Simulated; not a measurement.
# Simulated STM of W(100)-(2x1)-Cl, hollow site, part 3 of 3

What would an STM show on W(100)-(2x1)-Cl, hollow site at several biases?

Plane-wave DFT, r2SCAN, built-in PAW (the session's first sound run).

So far, work function, upper face (eV): step 2 (relaxing the slab) 4.35; step 3 (images and spectra) 4.35.

## (4) Another functional: hamiltonian.xc = "rpbe"

This step: plane-wave DFT, RPBE, built-in PAW; Tersoff-Hamann images, but for the change named below.

The geometry is kept and the functional is RPBE; other changes against the main runs: but for the change named below files and cutoff 500 → 420.

Input file input.yaml:

```yaml
crystal:
  lattice:
    - [6.32, 0.0, 0.0]
    - [0.0, 3.16, 0.0]
    - [0.0, 0.0, 24.8218601799]
  atoms:
    - { symbol: W, position: [0.0, 0.0, 0.3424400886] }
    - { symbol: W, position: [0.5, 0.0, 0.3424400886] }
    - { symbol: W, position: [0.25, 0.5, 0.406093658] }
    - { symbol: W, position: [0.75, 0.5, 0.406093658] }
    - { symbol: W, position: [-0.0052530428, 0.0, 0.4693712053] }
    - { symbol: W, position: [0.5052530428, 0.0, 0.4693712053] }
    - { symbol: W, position: [0.25, 0.5, 0.529636512] }
    - { symbol: W, position: [0.75, 0.5, 0.5372428088] }
    - { symbol: W, position: [0.0327479625, 0.0, 0.5939270316] }
    - { symbol: W, position: [0.4672520375, 0.0, 0.5939270316] }
    - { symbol: Cl, position: [0.25, 0.5, 0.6661916935] }
kpoints:
  mp_grid: { grid: [10, 20, 1] }
hamiltonian:
  xc: rpbe
scf:
  occupations: { method: fermi_dirac, width: 0.05 }
  convergence: { dr2_threshold: 1.0e-09 }
  n_extra_bands: 23
efield:
  axis: 3
  dipole_correction: true
  ramp_position: 0.97
  ramp_width: 0.06
output:
  band_densities: [{ e_range: [-0.7, 0] }, { e_range: [0, 0.7] }]
  write_potential: true
  write_density: true
  volumetric_format: npy
```

Launch:

```bash
dft run input.yaml --threads 4 --pin off --max-ram 12288MiB --backend cpu --events-out ev --progress --plain --runs-dir out
```

Numbers of over 12 decimals in the logs are rounded to 6 here.

The program printed:

```text
[...]
Crystal: 11 atoms, lattice volume = 495.722 Å³
Basis set: ecut = 420 eV, 9705 PW (Γ)
Bands: 97, of which v1, the nominal top of the filled ones, is band 74 counted from 1 (73 counted from 0)
Symmetry: 4 space group operations
[...]
k-points: 66 of 200
[...]
SCF iter   1: F=—  HF=-105051.423351 eV  |F-HF|=—  |Δ(HF+E_count)|=         —  Δρ=6.32e-3  dr2=5.05e-1  ethr=1.77e-3  p=-0.040 e·Å  D=-1.45e-2 V/Å  ΔV_dip=0.36 eV  dr2_dipole=6.54e-5  V_vac-E_F(+/−)=4.57/4.21 eV  ⟨swp⟩=8.9  Hψ=29990  notcnv=0  defer=279
[...]
SCF iter  12: F=-105051.359100 eV  HF=-105051.359100 eV  |F-HF|=6.84e-10  |Δ(HF+E_count)|=   1.02e-9  Δρ=2.08e-7  dr2=9.16e-10  ethr=1.00e-12  p=-0.016 e·Å  D=-5.85e-3 V/Å  ΔV_dip=0.15 eV  dr2_dipole=2.20e-12  V_vac-E_F(+/−)=4.21/4.07 eV  ⟨swp⟩=15.0  Hψ=23253  notcnv=0
SCF 1 converged in 12 iterations: F = -105051.359100 eV  dr2 = 9.16e-10
[...]
SCF converged after 12 iterations
Free energy (F): -105051.359100 eV
[...]
Internal energy: -105051.280807 eV  (E = F + TS)
E sigma→0 (E₀):  -105051.319953 eV
Entropy (-TS):   -0.078293 eV (-7.118 meV/atom)
Fermi energy:    4.960003 eV
Dipole field:    D = -0.005847 V/Å  (p = -0.016017 e·Å, saw-weighted, corrected)
Work function:   Φ+ = 4.2119 eV   Φ− = 4.0668 eV
[...]
--- Band table (eV; the first three rows and the last of 66) ---
  k-point 0: bands = [... 70 lower, 4.4115, 4.6784, 4.7730, 4.9103, 5.0591, 5.0664, 5.2153, 5.2361, ... 19 higher]
  k-point 1: bands = [... 70 lower, 4.4591, 4.5851, 4.7645, 4.8115, 4.9684, 5.0880, 5.2973, 5.5017, ... 19 higher]
  k-point 2: bands = [... 70 lower, 4.5235, 4.5545, 4.6090, 4.8855, 5.0426, 5.1576, 5.2106, 5.5083, ... 19 higher]
  k-point 65: bands = [... 70 lower, 4.1793, 4.5269, 4.7459, 5.2768, 5.6678, 5.6844, 6.3192, 6.4503, ... 19 higher]
--- Band densities, each state counted as filled ---
  window                                       electrons  max residual (eV)  cut levels
  e_range: [-0.7, 0]                            7.020000             4.6e-6           0
  e_range: [0, 0.7]                             6.030000             3.4e-4           0
```

Wall time 2.6 min (4 threads of Arm Neoverse V1, shared host); peak memory 3.4 GiB.

Numbers from this step:

* energy at zero smearing: -105051.3200 eV
* work function, upper face: 4.212 eV
* work function, lower face: 4.067 eV
* dipole along the normal: -0.01602 e·Å
* decay constant at -0.7 V: 1.210 Å⁻¹
* decay constant at +0.7 V: 1.174 Å⁻¹
* step between the vacuum levels: 0.1451 eV

Tip height over the top atom over a1 and a2. Constant current at the density 1.812e-05 e/Å^3, sample bias -0.7 V.

Values in Å, 12 rows by 16 columns, each cell a mean:
```
2.97 3.02 3.08 3.11 3.12 3.10 3.06 2.99 2.95 2.91 2.88 2.87 2.87 2.88 2.90 2.93
2.97 3.03 3.09 3.12 3.13 3.11 3.06 3.00 2.95 2.90 2.88 2.87 2.87 2.88 2.90 2.93
2.97 3.03 3.10 3.13 3.14 3.12 3.07 3.00 2.95 2.90 2.88 2.86 2.86 2.87 2.90 2.93
2.97 3.04 3.10 3.14 3.15 3.13 3.08 3.00 2.94 2.89 2.87 2.86 2.86 2.87 2.89 2.93
2.97 3.04 3.11 3.15 3.16 3.13 3.08 3.00 2.94 2.89 2.86 2.85 2.85 2.86 2.89 2.93
2.97 3.04 3.11 3.15 3.16 3.14 3.08 3.00 2.94 2.89 2.86 2.85 2.85 2.86 2.88 2.93
2.97 3.04 3.11 3.15 3.16 3.14 3.08 3.00 2.94 2.89 2.86 2.85 2.85 2.86 2.89 2.93
2.97 3.04 3.11 3.15 3.16 3.13 3.08 3.00 2.94 2.89 2.87 2.85 2.85 2.86 2.89 2.93
2.97 3.03 3.10 3.14 3.15 3.12 3.07 3.00 2.94 2.90 2.87 2.86 2.86 2.87 2.89 2.93
2.97 3.03 3.09 3.13 3.14 3.11 3.07 3.00 2.95 2.90 2.88 2.87 2.87 2.87 2.90 2.93
2.97 3.03 3.08 3.12 3.13 3.10 3.06 3.00 2.95 2.90 2.88 2.87 2.87 2.88 2.90 2.93
2.97 3.02 3.08 3.11 3.12 3.10 3.06 2.99 2.95 2.91 2.89 2.87 2.87 2.88 2.90 2.93
```
Columns: a1 from 0 to 0.978; rows upwards: a2 from 0 to 0.958.

Tip height over the top atom over a1 and a2. Constant current at the density 1.928e-05 e/Å^3, sample bias +0.7 V.

Ten even steps from '0' (2.78 Å) to '9' (3.26 Å):
```
23456666543221111111112
23456776653221111111112
23466777654221111111112
23567777654321111111112
24567887754321111111112
34578888764321100000112
34678898765321000000112
34678998865321000000012
35689999875321000000012
35689999875421000000012
35789999875421000000012
35789999875421000000012
35789999875421000000012
35689999875421000000012
35689999875321000000012
34678998865321000000012
34678898765321000000112
34578888764321100000112
24567887754321111111112
23567777654321111111112
23466777654221111111112
23456776653221111111112
23456666543221111111112
23456666543221111111112
```
Columns: a1 from 0 to 0.978; rows upwards: a2 from 0 to 0.958.

The work function comes to 4.21 eV, -0.14 eV from the first level.

## (5) Another functional: hamiltonian.xc = "pbe"

This step: plane-wave DFT, PBE, built-in PAW; Tersoff-Hamann images, but for the change named below.

The geometry is kept and the functional is PBE; other changes against the main runs: but for the change named below files and cutoff 500 → 420.

Edit input.yaml of step 4 so:

```diff
@@ -20,3 +20,3 @@
 hamiltonian:
-  xc: rpbe
+  xc: pbe
 scf:
```

The program printed:

```text
[...]
Crystal: 11 atoms, lattice volume = 495.722 Å³
Basis set: ecut = 420 eV, 9705 PW (Γ)
Bands: 97, of which v1, the nominal top of the filled ones, is band 74 counted from 1 (73 counted from 0)
Symmetry: 4 space group operations
[...]
k-points: 66 of 200
[...]
SCF iter   1: F=—  HF=-104920.046411 eV  |F-HF|=—  |Δ(HF+E_count)|=         —  Δρ=6.29e-3  dr2=4.43e-1  ethr=1.77e-3  p=-0.040 e·Å  D=-1.45e-2 V/Å  ΔV_dip=0.36 eV  dr2_dipole=2.56e-5  V_vac-E_F(+/−)=4.66/4.30 eV  ⟨swp⟩=8.9  Hψ=29972  notcnv=0  defer=268
[...]
SCF iter  12: F=-104919.987321 eV  HF=-104919.987321 eV  |F-HF|=3.49e-10  |Δ(HF+E_count)|=  5.09e-10  Δρ=1.47e-7  dr2=4.15e-10  ethr=1.00e-12  p=-0.013 e·Å  D=-4.87e-3 V/Å  ΔV_dip=0.12 eV  dr2_dipole=3.39e-12  V_vac-E_F(+/−)=4.34/4.22 eV  ⟨swp⟩=2.1  Hψ=10966  notcnv=0
SCF 1 converged in 12 iterations: F = -104919.987321 eV  dr2 = 4.15e-10
[...]
SCF converged after 12 iterations
Free energy (F): -104919.987321 eV
[...]
Internal energy: -104919.908965 eV  (E = F + TS)
E sigma→0 (E₀):  -104919.948143 eV
Entropy (-TS):   -0.078356 eV (-7.123 meV/atom)
Fermi energy:    4.833911 eV
Dipole field:    D = -0.004874 V/Å  (p = -0.013352 e·Å, saw-weighted, corrected)
Work function:   Φ+ = 4.3434 eV   Φ− = 4.2224 eV
[...]
--- Band table (eV; the first three rows and the last of 66) ---
  k-point 0: bands = [... 70 lower, 4.2853, 4.5366, 4.6446, 4.7872, 4.9369, 4.9382, 5.0947, 5.1090, ... 19 higher]
  k-point 1: bands = [... 70 lower, 4.3370, 4.4517, 4.6326, 4.6890, 4.8431, 4.9573, 5.1732, 5.3773, ... 19 higher]
  k-point 2: bands = [... 70 lower, 4.3981, 4.4245, 4.4859, 4.7533, 4.9197, 5.0279, 5.0844, 5.3801, ... 19 higher]
  k-point 65: bands = [... 70 lower, 4.0739, 4.3995, 4.6205, 5.1453, 5.5477, 5.5648, 6.1631, 6.3243, ... 19 higher]
--- Band densities, each state counted as filled ---
  window                                       electrons  max residual (eV)  cut levels
  e_range: [-0.7, 0]                            7.080000             3.2e-6           0
  e_range: [0, 0.7]                             5.990000             4.8e-4           0
```

It took 2.7 min on 4 threads; peak memory 3.4 GiB; 11 min of CPU time.

Numbers from this step:

- energy at zero smearing: -104919.9481 eV
- work function, upper face: 4.343 eV
- work function, lower face: 4.222 eV
- dipole along the normal: -0.01335 e·Å
- decay constant at -0.7 V: 1.228 Å⁻¹
- decay constant at +0.7 V: 1.194 Å⁻¹
- step between the vacuum levels: 0.1210 eV

Tip height over the top atom over a1 and a2. Constant current at the density 1.626e-05 e/Å^3, sample bias -0.7 V.

Values in Å, 12 rows by 16 columns, each cell a mean:
```
2.97 3.02 3.08 3.11 3.12 3.10 3.05 3.00 2.95 2.91 2.89 2.88 2.88 2.89 2.91 2.94
2.97 3.03 3.08 3.12 3.13 3.10 3.06 3.00 2.95 2.91 2.89 2.88 2.88 2.88 2.90 2.94
2.97 3.03 3.09 3.13 3.14 3.11 3.07 3.00 2.95 2.90 2.88 2.87 2.87 2.88 2.90 2.93
2.97 3.03 3.10 3.14 3.15 3.12 3.07 3.00 2.94 2.90 2.87 2.86 2.86 2.87 2.89 2.93
2.97 3.04 3.11 3.15 3.16 3.13 3.08 3.00 2.94 2.89 2.87 2.86 2.86 2.87 2.89 2.93
2.97 3.04 3.11 3.15 3.16 3.13 3.08 3.00 2.94 2.89 2.87 2.86 2.85 2.86 2.89 2.93
2.97 3.04 3.11 3.15 3.16 3.13 3.08 3.00 2.94 2.89 2.87 2.86 2.86 2.86 2.89 2.93
2.97 3.04 3.10 3.14 3.15 3.13 3.08 3.00 2.94 2.89 2.87 2.86 2.86 2.87 2.89 2.93
2.97 3.03 3.10 3.13 3.14 3.12 3.07 3.00 2.95 2.90 2.88 2.87 2.87 2.87 2.90 2.93
2.97 3.03 3.09 3.12 3.13 3.11 3.06 3.00 2.95 2.90 2.88 2.87 2.87 2.88 2.90 2.93
2.97 3.02 3.08 3.11 3.12 3.10 3.06 3.00 2.95 2.91 2.89 2.88 2.88 2.89 2.91 2.94
2.97 3.02 3.08 3.11 3.12 3.10 3.05 2.99 2.95 2.91 2.89 2.88 2.88 2.89 2.91 2.94
```
Columns: a1 from 0 to 0.978; rows upwards: a2 from 0 to 0.958.

Tip height over the top atom over a1 and a2. Constant current at the density 1.666e-05 e/Å^3, sample bias +0.7 V.

Values in Å, 12 rows by 16 columns, each cell a mean:
```
2.91 2.98 3.06 3.11 3.12 3.09 3.03 2.94 2.89 2.85 2.84 2.85 2.85 2.84 2.85 2.87
2.93 3.00 3.09 3.14 3.15 3.12 3.05 2.96 2.89 2.85 2.84 2.84 2.84 2.84 2.85 2.88
2.94 3.03 3.12 3.18 3.19 3.15 3.09 2.98 2.90 2.84 2.82 2.82 2.82 2.82 2.84 2.88
2.96 3.06 3.16 3.21 3.23 3.19 3.12 3.00 2.91 2.83 2.81 2.80 2.80 2.80 2.83 2.89
2.97 3.08 3.18 3.24 3.25 3.22 3.14 3.02 2.92 2.83 2.79 2.78 2.78 2.79 2.82 2.89
2.98 3.09 3.19 3.25 3.26 3.23 3.15 3.03 2.92 2.83 2.79 2.77 2.77 2.78 2.82 2.89
2.98 3.09 3.19 3.25 3.26 3.22 3.15 3.03 2.92 2.83 2.79 2.78 2.78 2.78 2.82 2.89
2.97 3.07 3.17 3.23 3.24 3.21 3.13 3.01 2.91 2.83 2.80 2.79 2.79 2.80 2.83 2.89
2.95 3.04 3.14 3.20 3.21 3.17 3.10 2.99 2.91 2.84 2.81 2.81 2.81 2.81 2.83 2.88
2.93 3.02 3.10 3.16 3.17 3.14 3.07 2.97 2.90 2.84 2.83 2.83 2.83 2.83 2.84 2.88
2.92 2.99 3.07 3.12 3.13 3.10 3.04 2.95 2.89 2.85 2.84 2.84 2.84 2.84 2.85 2.87
2.91 2.98 3.05 3.10 3.11 3.08 3.02 2.94 2.88 2.85 2.85 2.85 2.85 2.85 2.85 2.87
```
Columns: a1 from 0 to 0.978; rows upwards: a2 from 0 to 0.958.

The work function comes to 4.34 eV, -0.01 eV from the first level.

## (6) A changed input

This step: plane-wave DFT, r2SCAN, built-in PAW; Tersoff-Hamann images.

A run with a changed input: it repeats the earlier run that gave the images with kpoints.mp_grid.grid from [10, 20, 1] to [3, 5, 1]; its output block differs too.

Edit input.yaml of step 5 so:

```diff
@@ -18,5 +18,5 @@
 kpoints:
-  mp_grid: { grid: [10, 20, 1] }
+  mp_grid: { grid: [3, 5, 1] }
 hamiltonian:
-  xc: pbe
+  xc: r2scan
 scf:
```

The program printed:

```text
[...]
Crystal: 11 atoms, lattice volume = 495.722 Å³
Basis set: ecut = 500 eV, 12599 PW (Γ), exchange–correlation on 192×96×768 points (64 copies of the dense FFT grid, shifted against one another)
Bands: 97, of which v1, the nominal top of the filled ones, is band 74 counted from 1 (73 counted from 0)
Symmetry: 4 space group operations
[...]
k-points: 6 of 15
[...]
SCF iter   1: F=—  HF=-105048.070228 eV  |F-HF|=—  |Δ(HF+E_count)|=         —  Δρ=7.57e-3  dr2=8.19e-1  dr2_τ=4.97e-1  ethr=1.77e-3  p=-0.040 e·Å  D=-1.45e-2 V/Å  ΔV_dip=0.36 eV  dr2_dipole=4.27e-4  V_vac-E_F(+/−)=4.78/4.42 eV  ⟨swp⟩=9.3  Hψ=2816  notcnv=0  defer=22
[...]
SCF iter  14: F=-105048.152246 eV  HF=-105048.152246 eV  |F-HF|=5.82e-11  |Δ(HF+E_count)|=  9.90e-10  Δρ=2.13e-7  dr2=7.12e-10  dr2_τ=4.10e-11  ethr=1.00e-12  p=-0.015 e·Å  D=-5.33e-3 V/Å  ΔV_dip=0.13 eV  dr2_dipole=2.04e-11  V_vac-E_F(+/−)=4.34/4.21 eV  ⟨swp⟩=14.5  Hψ=2050  notcnv=0
SCF 1 converged in 14 iterations: F = -105048.152246 eV  dr2 = 7.12e-10
[...]
SCF converged after 14 iterations
Free energy (F): -105048.152246 eV
[...]
Internal energy: -105048.072488 eV  (E = F + TS)
E sigma→0 (E₀):  -105048.112367 eV
Entropy (-TS):   -0.079757 eV (-7.251 meV/atom)
Fermi energy:    4.794587 eV
Dipole field:    D = -0.005332 V/Å  (p = -0.014607 e·Å, saw-weighted, corrected)
Work function:   Φ+ = 4.3441 eV   Φ− = 4.2118 eV
[...]
--- Band table (eV; the first three rows and the last of 6) ---
  k-point 0: bands = [... 70 lower, 4.2527, 4.5411, 4.6162, 4.7105, 4.8713, 4.9227, 5.0550, 5.0559, ... 19 higher]
  k-point 1: bands = [... 70 lower, 4.1551, 4.1662, 4.4021, 4.6912, 5.0684, 5.2804, 5.5388, 5.5986, ... 19 higher]
  k-point 2: bands = [... 70 lower, 4.1911, 4.9261, 5.2281, 5.5074, 5.7156, 5.9937, 6.0363, 6.2097, ... 19 higher]
  k-point 5: bands = [... 70 lower, 4.1607, 4.5947, 4.7719, 5.0609, 5.3762, 5.5721, 5.6856, 6.0798, ... 19 higher]
--- Band densities, each state counted as filled ---
  window                                       electrons  max residual (eV)  cut levels
  e_range: [-0.7, 0]                            6.533333             4.1e-6           0
  e_range: [0, 0.7]                             5.333333             6.1e-5           0
```

Elapsed: 33 s, on 4 threads; peak memory 2.1 GiB; 2.2 min of CPU time.

```
                                    quantity  this run  earlier run  difference
              work function, upper face (eV)     4.344        4.350     -0.0054
              work function, lower face (eV)     4.212        4.187       0.025
               dipole along the normal (e·Å)  -0.01461     -0.01795      0.0033
              decay constant at -0.7 V (Å⁻¹)     1.235        1.248      -0.012
corrugation at -0.7 V, setpoint from 3 Å (Å)    0.1504       0.2162      -0.066
              decay constant at +0.7 V (Å⁻¹)     1.187        1.218      -0.032
corrugation at +0.7 V, setpoint from 3 Å (Å)    0.3259       0.4062      -0.080
```

What moves beyond 0.01 in its unit (for the dipole 0.5 % and 5e-5 e·Å, for corrugations under 0.1 Å a tenth of their size): dipole along the normal (+0.00335 e·Å), corrugation at +0.7 V, setpoint from 3 Å (-0.0803 Å), corrugation at -0.7 V, setpoint from 3 Å (-0.0658 Å), decay constant at +0.7 V (-0.0315 Å⁻¹) and work function, lower face (+0.0249 eV), among others.

The change shows in the results, which are not taken further.

## (7) The same run with other settings

An input spoilt on purpose, to show how the run answers: it repeats the earlier run that gave the images with efield.ramp_width from 0.06 to 0.9, and scf.max_iter set to 75; its output block differs too.

Edit input.yaml of step 6 so:

```diff
@@ -18,3 +18,3 @@
 kpoints:
-  mp_grid: { grid: [3, 5, 1] }
+  mp_grid: { grid: [10, 20, 1] }
 hamiltonian:
@@ -25,2 +25,3 @@
   n_extra_bands: 23
+  max_iter: 75
 efield:
@@ -29,3 +30,3 @@
   ramp_position: 0.97
-  ramp_width: 0.06
+  ramp_width: 0.9
 output:
```

The program printed:

```text
scf.n_extra_bands = 23 over 74 filled bands (N_el = 147.0): the run solves 97 bands
Engine: dft, aarch64-unknown-linux-gnu
Pseudopotentials: kind: paw
Pseudopotential: W, paw, valence charge 14, recommended cutoff 500 eV (meta_gga), W.paw
Pseudopotential: Cl, paw, valence charge 7, recommended cutoff 500 eV (meta_gga), Cl.paw
Functional definition: r2SCAN
  parameter k0 = 0.174
  parameter k1 = 0.065
  parameter a1 = 4.9479
  exchange = r2scan_x(k0 = k0, k1 = k1, a1 = a1)
  correlation = r2scan_c
Crystal: 11 atoms, lattice volume = 495.722 Å³
Basis set: ecut = 500 eV, 12599 PW (Γ), exchange–correlation on 192×96×768 points (64 copies of the dense FFT grid, shifted against one another)
Bands: 97, of which v1, the nominal top of the filled ones, is band 74 counted from 1 (73 counted from 0)
Symmetry: 4 space group operations
Space group: Pmm2 (ITA 25), of the structure as read, at distance tolerance 7.9e-5 Å
k-points: 66 of 200
Non-local potential: W, projectors of the file, l = 0: 3, l = 1: 2, l = 2: 2, l = 3: 1
Non-local potential: Cl, projectors of the file, l = 0: 2, l = 1: 2, l = 2: 2
PAW form: soft (Blöchl's): semilocal exchange-correlation on the pseudo side does not see the compensation charge
PAW frozen core: W, regenerated for the run's functional (the file was generated under x = pbe(κ = 0.804, μ = 0.219515), c = pbe(β = 0.066725))
PAW frozen core: Cl, regenerated for the run's functional (the file was generated under x = pbe(κ = 0.804, μ = 0.219515), c = pbe(β = 0.066725))
PAW one-centre angular grid: W, 590 points (default); XC on 160 Gauss nodes
PAW one-centre angular grid: Cl, 302 points (default); XC on 160 Gauss nodes
Initial density: superposition of atomic densities (neutral atoms: chi_scale 0, normalization atom), corrected by the library's trained network
Initial wavefunctions: pseudopotential atomic-orbital guess
Functional: x = r2scan, c = r2scan; τ floored in thin density (d = 2e-4 eV/Å³)
Error: efield: ion 0 (W) at fractional coordinate 0.3424 along the field axis lies inside the sawtooth ramp with 2 of the planes that the density is read on at each end, [0.9596, 0.8804] — the ramp must sit in vacuum (an ion there feels the fictitious reversed slope); set or move the ramp (efield.ramp_position / ramp_width) or move the geometry
```

Run time: 0.67 s. Hardware: 4 threads; peak memory 1.6 GiB.

The program refused the input before any cycle.

The program's message: “Error: efield: ion 0 (W) at fractional coordinate 0.3424 along the field axis lies inside the sawtooth ramp with 2 of the planes that the density is read on at each end, [0.9596, 0.8804] — the ramp mu …”

The fault put into the input: a ramp so wide that it reaches the atoms.

## (8) Summary of results

| Item | Value |
| --- | --- |
| work function | 4.35 eV |
| filled states, sample bias -0.2 V, setpoint the mean density at 3 Å | corrugation 0.17 Å, highest over Cl |
| filled states, sample bias -0.2 V, setpoint the mean density at 5 Å | corrugation 0.20 Å, highest 1.8 Å off the nearest upper atom (W) |
| filled states, sample bias -0.7 V, setpoint the mean density at 3 Å | corrugation 0.22 Å, highest over Cl |
| filled states, sample bias -0.7 V, setpoint the mean density at 5 Å | corrugation 0.036 Å, highest over Cl |
| filled states, sample bias -1.5 V, setpoint the mean density at 3 Å | corrugation 0.41 Å, highest over Cl |
| filled states, sample bias -1.5 V, setpoint the mean density at 5 Å | corrugation 0.17 Å, highest over Cl |
| empty states, sample bias +0.2 V, setpoint the mean density at 3 Å | corrugation 0.24 Å, highest 1.8 Å off the nearest upper atom (W) |
| empty states, sample bias +0.2 V, setpoint the mean density at 5 Å | corrugation 0.28 Å, highest 1.8 Å off the nearest upper atom (W) |
| empty states, sample bias +0.7 V, setpoint the mean density at 3 Å | corrugation 0.41 Å, highest over Cl |
| empty states, sample bias +0.7 V, setpoint the mean density at 5 Å | corrugation 0.23 Å, highest over Cl |
| empty states, sample bias +1.5 V, setpoint the mean density at 3 Å | corrugation 0.58 Å, highest over Cl |
| empty states, sample bias +1.5 V, setpoint the mean density at 5 Å | corrugation 0.35 Å, highest over Cl |

**Reading.** The bright spots lie over Cl or, by bias and height, over a site between the upper atoms in the filled states and over a site between the upper atoms or, by bias and height, over Cl in the empty states, with corrugations from 0.036 to 0.58 Å. Between 3 and 5 Å the density falls as exp(−2κz) with κ from 1.17 to 1.28 Å⁻¹, so the current drops by a factor of 10 to 13 per ångström. The Tersoff-Hamann model takes an s-wave tip and leaves out forces between tip and sample. The in-plane cell was held at the value typed in, not relaxed. Spin-orbit coupling is left out, which matters for the bands of elements this heavy.

[Logs are printed without paths, hosts, clocks, repeated set-up lines and the standing remarks that a program may print on its own settings, such as how far it seeks lower states.]

[Hosts, paths, dates, database ids (printed as entryN), source tags and the programs' standing remarks are cut or masked in the printed files.]
